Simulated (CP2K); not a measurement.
## Inner-shell spectrum of ethyl formate

Aim: the absorption lines of gas-phase ethyl formate (O K edge), atom by atom, and how they depend on functional, basis and the core-level correction.

Main program and level: CP2K 2026.2; linear-response TDDFT with core-valence separation, all-electron GAPW.

Report form: the programs' logs are mostly left out.

## Step 1: The structure

Bond lengths: C1–C2 1.516 Å, C2–O3 1.433 Å, O3–C4 1.356 Å, C4–O5 1.220 Å, C1–H6 1.094 Å, C1–H7 1.095 Å, C1–H8 1.095 Å, C2–H9 1.096 Å, C2–H10 1.096 Å, C4–H11 1.101 Å. Angles: C1–C2–O3 108.2°, C1–C2–H9 109.7°, C1–C2–H10 109.7°, O3–C2–H9 109.7°, O3–C2–H10 109.7°, H9–C2–H10 109.7°, C2–C1–H6 110.9°, C2–C1–H7 110.6°, C2–C1–H8 110.6°, H6–C1–H7 108.8°, H6–C1–H8 108.8°, H7–C1–H8 106.9°, C2–O3–C4 114.0°, O3–C4–O5 126.7°.

## Step 2: Geometry

The start structure is a rough guess, built from the bonding pattern.

run.inp reads:

```
&GLOBAL
  PROJECT mol
  RUN_TYPE GEO_OPT
  PRINT_LEVEL LOW
  PREFERRED_DIAG_LIBRARY SCALAPACK
&END GLOBAL
&MOTION
  &GEO_OPT
    OPTIMIZER BFGS
    MAX_ITER 60
    MAX_FORCE 6.0E-4
    MAX_DR 6.0E-3
    RMS_DR 3.0E-3
  &END GEO_OPT
&END MOTION
&FORCE_EVAL
  &DFT
    BASIS_SET_FILE_NAME BASIS_MOLOPT_UZH
    POTENTIAL_FILE_NAME POTENTIAL_UZH
    CHARGE 0
    &MGRID
      CUTOFF 320
      REL_CUTOFF 40
    &END MGRID
    &SCF
      EPS_SCF 1.0E-6
      MAX_SCF 60
    &END SCF
    &XC
      &XC_FUNCTIONAL PBE
      &END XC_FUNCTIONAL
    &END XC
  &END DFT
  &SUBSYS
    &CELL
      ABC 12 12 12
      PERIODIC XYZ
    &END CELL
    &TOPOLOGY
      &CENTER_COORDINATES
      &END CENTER_COORDINATES
    &END TOPOLOGY
    &COORD
      C    -1.579700    0.238100    0.275400
      C    -0.205300   -0.387200    0.136400
      O     0.706900    0.627700   -0.299800
      C     1.980300    0.191500   -0.463100
      O     2.392100   -0.942000   -0.277100
      H    -2.313200   -0.501800    0.607800
      H    -1.557200    1.062400    0.995900
      H    -1.910100    0.659200   -0.679900
      H    -0.239900   -1.195800   -0.602400
      H     0.119500   -0.785200    1.104300
      H     2.606500    1.033100   -0.797400
    &END COORD
    &KIND C
      BASIS_SET TZV2P-MOLOPT-PBE-GTH-q4
      POTENTIAL GTH-PBE-q4
    &END KIND
    &KIND O
      BASIS_SET TZV2P-MOLOPT-PBE-GTH-q6
      POTENTIAL GTH-PBE-q6
    &END KIND
    &KIND H
      BASIS_SET TZV2P-MOLOPT-PBE-GTH-q1
      POTENTIAL GTH-PBE-q1
    &END KIND
  &END SUBSYS
&END FORCE_EVAL
```

Command:

```bash
$ OMP_NUM_THREADS=2 cp2k.psmp -i run.inp -o run.out
```

The job ended after 2.1 min (2 threads of Arm Neoverse V2, shared host; peak memory 1 GiB).

The optimisation converged. Bond lengths (Å): C1–C2 1.514, C2–O3 1.466, O3–C4 1.351, C4–O5 1.215, C–H 1.098 to 1.106.

## Step 3: O K edge, PBEh(45%), aug-cc-pVDZ

One atom of each bonding pattern is excited: O3 (bonded to 2 C) and O5 (bonded to C).

run.inp reads:

```
&GLOBAL
  PROJECT mol
  RUN_TYPE ENERGY
  PRINT_LEVEL LOW
  PREFERRED_DIAG_LIBRARY SCALAPACK
&END GLOBAL
&FORCE_EVAL
  &DFT
    BASIS_SET_FILE_NAME EMSL_BASIS_SETS
    POTENTIAL_FILE_NAME POTENTIAL
    AUTO_BASIS RI_XAS MEDIUM
    CHARGE 0
    &MGRID
      CUTOFF 300
      REL_CUTOFF 50
      NGRIDS 5
    &END MGRID
    &QS
      METHOD GAPW
    &END QS
    &POISSON
      PERIODIC NONE
      PSOLVER WAVELET
    &END POISSON
    &SCF
      SCF_GUESS ATOMIC
      EPS_SCF 1.0E-07
      MAX_SCF 60
    &END SCF
    &XC
      &XC_FUNCTIONAL
        &HYB_GGA_XC_PBEH
          _BETA 0.45
        &END HYB_GGA_XC_PBEH
      &END XC_FUNCTIONAL
      &HF
        FRACTION 0.45
        &MEMORY
          MAX_MEMORY 3600
        &END MEMORY
      &END HF
    &END XC
    &XAS_TDP
      &DONOR_STATES
        DEFINE_EXCITED BY_INDEX
        ATOM_LIST 3 5
        STATE_TYPES 1s 1s
        N_SEARCH 5
        LOCALIZE
      &END DONOR_STATES
      TAMM_DANCOFF T
      N_EXCITED 30
      GRID O 150 200
      &KERNEL
        RI_REGION 3
        &XC_FUNCTIONAL
          &HYB_GGA_XC_PBEH
            _BETA 0.45
          &END HYB_GGA_XC_PBEH
        &END XC_FUNCTIONAL
        &EXACT_EXCHANGE
          FRACTION 0.45
        &END EXACT_EXCHANGE
      &END KERNEL
    &END XAS_TDP
    &LOCALIZE
    &END LOCALIZE
  &END DFT
  &SUBSYS
    &CELL
      ABC 13 13 13
      PERIODIC NONE
    &END CELL
    &TOPOLOGY
      &CENTER_COORDINATES
      &END CENTER_COORDINATES
    &END TOPOLOGY
    &COORD
      C    -1.587227    0.252738    0.274342
      C    -0.232093   -0.408387    0.137765
      O     0.713992    0.608262   -0.331800
      C     1.995220    0.202322   -0.465118
      O     2.415201   -0.915602   -0.242695
      H    -2.324428   -0.488871    0.610878
      H    -1.561503    1.068255    1.008512
      H    -1.928279    0.661651   -0.685585
      H    -0.239001   -1.232578   -0.588101
      H     0.139335   -0.803439    1.092852
      H     2.608783    1.055648   -0.811050
    &END COORD
    &KIND C
      BASIS_SET aug-cc-pVDZ
      POTENTIAL ALL
    &END KIND
    &KIND O
      BASIS_SET aug-cc-pVDZ
      POTENTIAL ALL
    &END KIND
    &KIND H
      BASIS_SET aug-cc-pVDZ
      POTENTIAL ALL
    &END KIND
  &END SUBSYS
&END FORCE_EVAL
```

Elapsed: 57 s, on 2 threads; peak memory 1.7 GiB; 97 s of CPU time.

169 basis functions. The leading line of an atom is its first one with 35 % of the strongest within 2.5 eV of its lowest line over the strength cut. The first lines with a strength over 0.0015, states within 0.01 eV together:

```csv
atom,energy (eV),states,"strength, one atom"
O3 (bonded to 2 C),530.58,1,0.0194
,532.61,1,0.0316
,533.41,1,0.0027
,534.26,1,0.0067
,534.78,1,0.0017
,535.13,1,0.0163
,535.99,1,0.0043
O5 (bonded to C),527.38,1,0.0412
,532.82,1,0.0020
,533.08,1,0.0039
,533.93,1,0.0029
,534.41,1,0.0046
,534.57,1,0.0020
,535.08,1,0.0021
```

On this uncorrected scale the thresholds (GW2X ionisation energy less its shift, from the run below) lie at O3 534.6 and O5 533.0 eV; lines above them are discretised continuum.

Broadened with Gaussians of full width 0.5 eV, alike atoms added (oscillator strength per eV; rows of zeros left out):

```csv
E (eV),sum,O3,O5
526.75,0.001,0.000,0.001
527.00,0.016,0.000,0.016
527.25,0.064,0.000,0.064
527.50,0.065,0.000,0.065
527.75,0.017,0.000,0.017
528.00,0.001,0.000,0.001
530.00,0.001,0.001,0.000
530.25,0.011,0.011,0.000
530.50,0.034,0.034,0.000
530.75,0.027,0.027,0.000
531.00,0.005,0.005,0.000
531.25,0.001,0.000,0.000
531.50,0.001,0.000,0.001
531.75,0.001,0.000,0.001
532.00,0.002,0.001,0.001
532.25,0.016,0.014,0.002
532.50,0.054,0.052,0.002
532.75,0.056,0.050,0.006
533.00,0.023,0.014,0.010
533.25,0.012,0.005,0.007
533.50,0.009,0.005,0.004
533.75,0.009,0.003,0.005
534.00,0.014,0.007,0.007
534.25,0.022,0.013,0.010
534.50,0.022,0.009,0.012
534.75,0.021,0.012,0.009
535.00,0.038,0.029,0.010
535.25,0.039,0.028,0.011
535.50,0.021,0.009,0.012
535.75,0.018,0.006,0.012
536.00,0.015,0.011,0.004
536.25,0.012,0.010,0.002
536.50,0.017,0.009,0.008
536.75,0.035,0.021,0.014
537.00,0.052,0.031,0.020
537.25,0.057,0.023,0.033
537.50,0.057,0.021,0.036
537.75,0.030,0.018,0.012
538.00,0.011,0.010,0.001
538.25,0.005,0.004,0.001
538.50,0.002,0.001,0.001
```

## Step 4: GW2X correction, O K edge

Changed: GW2X switched on. The orbitals of the earlier run with this functional and basis are copied in, so most of the SCF is skipped.

Edit run.inp of step 3 so:

```diff
@@ -25,3 +25,3 @@
     &SCF
-      SCF_GUESS ATOMIC
+      SCF_GUESS RESTART
       EPS_SCF 1.0E-07
@@ -64,2 +64,4 @@
       &END KERNEL
+      &GW2X
+      &END GW2X
     &END XAS_TDP
```

Run time: 20 s. Hardware: 2 threads; peak memory 1.7 GiB.

The closing ENERGY line (-266.848 Ha) differs from the SCF total energy (-268.129 Ha); it is printed after the GW2X step and isn't used here.

Against PBEh(45%) in aug-cc-pVDZ, the leading lines move by +4.55 eV (O3, to 535.13) and +4.98 eV (O5, to 532.36).

```csv
atom,GW2X shift (eV),core ionisation energy (eV),leading line (eV),term value (eV)
O3,4.55,539.11,535.13,3.98
O5,4.99,538.02,532.36,5.66
```

## Step 5: Another functional, O K edge

Changed: functional from PBEh(45%) to PBE.

Edit run.inp of step 3 so:

```diff
@@ -31,12 +31,5 @@
       &XC_FUNCTIONAL
-        &HYB_GGA_XC_PBEH
-          _BETA 0.45
-        &END HYB_GGA_XC_PBEH
+        &PBE
+        &END PBE
       &END XC_FUNCTIONAL
-      &HF
-        FRACTION 0.45
-        &MEMORY
-          MAX_MEMORY 3600
-        &END MEMORY
-      &END HF
     &END XC
@@ -56,9 +49,5 @@
         &XC_FUNCTIONAL
-          &HYB_GGA_XC_PBEH
-            _BETA 0.45
-          &END HYB_GGA_XC_PBEH
+          &PBE
+          &END PBE
         &END XC_FUNCTIONAL
-        &EXACT_EXCHANGE
-          FRACTION 0.45
-        &END EXACT_EXCHANGE
       &END KERNEL
```

It took 40 s on 2 threads; peak memory 1.2 GiB; 63 s of CPU time.

Against PBEh(45%) in aug-cc-pVDZ, the leading lines move by -19.38 eV (O3, to 511.20) and -17.58 eV (O5, to 509.80); the strength of O3's goes from 0.0194 to 0.0121. The next line of O3 over the strength cut lies 2.54 eV higher, against 2.03.

## Step 6: Another basis, O K edge

Changed: basis from aug-cc-pVDZ to pc-1.

Edit run.inp of step 3 so:

```diff
@@ -91,3 +91,3 @@
     &KIND C
-      BASIS_SET aug-cc-pVDZ
+      BASIS_SET pc-1
       POTENTIAL ALL
@@ -95,3 +95,3 @@
     &KIND O
-      BASIS_SET aug-cc-pVDZ
+      BASIS_SET pc-1
       POTENTIAL ALL
@@ -99,3 +99,3 @@
     &KIND H
-      BASIS_SET aug-cc-pVDZ
+      BASIS_SET pc-1
       POTENTIAL ALL
```

It took 36 s on 2 threads; peak memory 1.2 GiB.

Against PBEh(45%) in aug-cc-pVDZ, the leading lines move by -0.59 eV (O3, to 529.99) and -0.73 eV (O5, to 526.65).

```csv
atom,energy (eV),states,"strength, one atom"
O3 (bonded to 2 C),529.99,1,0.0199
,531.99,1,0.0376
,533.50,1,0.0046
,533.96,1,0.0111
O5 (bonded to C),526.65,1,0.0432
,532.54,1,0.0031
,532.62,1,0.0041
,533.68,1,0.0047
```

## Step 7: The O K edge level by level

```csv
level,exact exchange (%),O3 (eV),O5 (eV)
PBE,0,511.20,509.80
PBEh(45%),45,530.58,527.38
PBEh(45%) + GW2X,45,535.13,532.36
```

Leading lines.

## Step 8: Outcome

| Quantity | Value |
| --- | --- |
| O 1s ionisation energy, PBEh(45%) + GW2X | O3 539.11 and O5 538.02 eV |
| O K edge, leading lines, PBEh(45%) + GW2X | O3 535.13 eV and O5 532.36 eV |

What this shows: At the O K edge the leading line of O3 moves from 511.2 eV (PBE) to 530.6 eV (PBEh(45%)); with GW2X it lies at 535.1 eV (PBEh(45%)). At PBEh(45%) + GW2X the leading lines run from O5 (bonded to C) to O3 (bonded to 2 C) over 2.77 eV. Lines are vertical, at one geometry, with no vibrational structure. GW2X ionisation energies and lines can be off by 1 to 2 eV either way, and a good line position may hide errors that cancel. These values hold no scalar relativity, about 0.4 eV for O 1s. Rydberg lines, and the discretised continuum above threshold, depend on the basis and the box.

[Logs are printed without paths, hosts, clocks, repeated set-up lines and the standing remarks that a program may print on its own settings, such as how far it seeks lower states.]

[Hosts, paths, dates, database ids (printed as entryN), source tags and the programs' standing remarks are cut or masked in the printed files.]
